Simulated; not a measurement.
Records of electronic-structure calculations.

```
! title: Bi2Se3 quintuple layer monolayer in a perpendicular field
! method: plane-wave DFT, PBE-D3(BJ), built-in PAW (set soft_1); PAW set soft_1 (and 1 further level or step)
! program: unnamed code
! settings of one run: cutoff 420 eV, 12×12×1 k-mesh, smearing width 0.02585 eV, 1 layers, stack Bi2Se3 quintuple layer monolayer, PAW set soft 1
! cost: 4 runs, 3.2 min in all on 2 threads of Arm Neoverse V2, shared host (the runs of this entry)
! notes: The program’s warnings: xc potential rough in thin density. Semilocal functionals give gaps that are too small, and excitons are not included. Spin-orbit coupling is left out, which matters for the bands of elements this heavy.
! gap without field: 0.945 eV
! ionisation energy, upper face: 5.95 eV
! electron affinity, upper face: 5.00 eV
! equivalent conductor thickness, atoms held: 8.94 Å
CELL_PARAMETERS angstrom
4.12458 0.00000 0.00000
-2.06229 3.57199 0.00000
0.00000 0.00000 25.03388
ATOMIC_POSITIONS crystal
Se 0.33333 0.66667 0.35951
Bi 0.66667 0.33333 0.42260
Se 0.00000 0.00000 0.50000
Bi 0.33333 0.66667 0.57740
Se 0.66667 0.33333 0.64049
```

```
! title: 1T-SrBr2 monolayer in a perpendicular field
! method: plane-wave DFT, PBE-D3(BJ), built-in PAW (set soft_1); PAW set soft_1 (and 1 further level or step)
! program: unnamed code
! settings of one run: cutoff 420 eV, 12×12×1 k-mesh, smearing width 0.02585 eV, 1 layers, stack 1T-SrBr2 monolayer, PAW set soft 1
! cost: 4 runs, 73 s in all on 2 threads of Arm Neoverse V2, shared host (the runs of this entry)
! notes: The program’s warnings: xc potential rough in thin density. Semilocal functionals give gaps that are too small, and excitons are not included. Spin-orbit coupling is left out.
! gap without field: 5.13 eV
! ionisation energy, upper face: 7.55 eV
! electron affinity, upper face: 2.42 eV
! equivalent conductor thickness, atoms held: 4.12 Å
CELL_PARAMETERS angstrom
4.52977 0.00000 0.00000
-2.26488 3.92289 0.00000
0.00000 0.00000 21.17634
ATOMIC_POSITIONS crystal
Br 0.66667 0.33333 0.42500
Sr 0.00000 0.00000 0.50000
Br 0.33333 0.66667 0.57500
```

```
! title: Tetragonal CuI monolayer in a perpendicular field
! method: plane-wave DFT, PBE-D3(BJ), built-in PAW (set soft_1); PAW set soft_1 (and 1 further level or step)
! program: unnamed code
! settings of one run: cutoff 420 eV, 10×10×1 k-mesh, smearing width 0.02585 eV, 1 layers, stack tetragonal CuI monolayer, PAW set soft 1
! cost: 4 runs, 2.8 min in all on 2 threads of Arm Neoverse V2, shared host (the runs of this entry)
! notes: The program’s warnings: xc potential rough in thin density. Semilocal functionals give gaps that are too small, and excitons are not included. Spin-orbit coupling is left out, which matters for the bands of elements this heavy.
! gap without field: 2.11 eV
! ionisation energy, upper face: 4.68 eV
! electron affinity, upper face: 2.57 eV
! equivalent conductor thickness, atoms held: 5.56 Å
CELL_PARAMETERS angstrom
3.99743 0.00000 0.00000
0.00000 3.99743 0.00000
0.00000 0.00000 21.48777
ATOMIC_POSITIONS crystal
I 0.50000 0.00000 0.41884
Cu 0.00000 0.00000 0.50000
Cu 0.50000 0.50000 0.50000
I 0.00000 0.50000 0.58116
```

[Logs are printed without paths, hosts, clocks, repeated set-up lines and the standing remarks that a program may print on its own settings, such as how far it seeks lower states.]

[Hosts, paths, dates, database ids (printed as entryN), source tags and the programs' standing remarks are cut or masked in the printed files.]

[Maps of the electrostatic potential energy from the program leave out the sawtooth potential of an applied field or a dipole correction, so their vacuum need not be flat; planar profiles and work functions include it.]
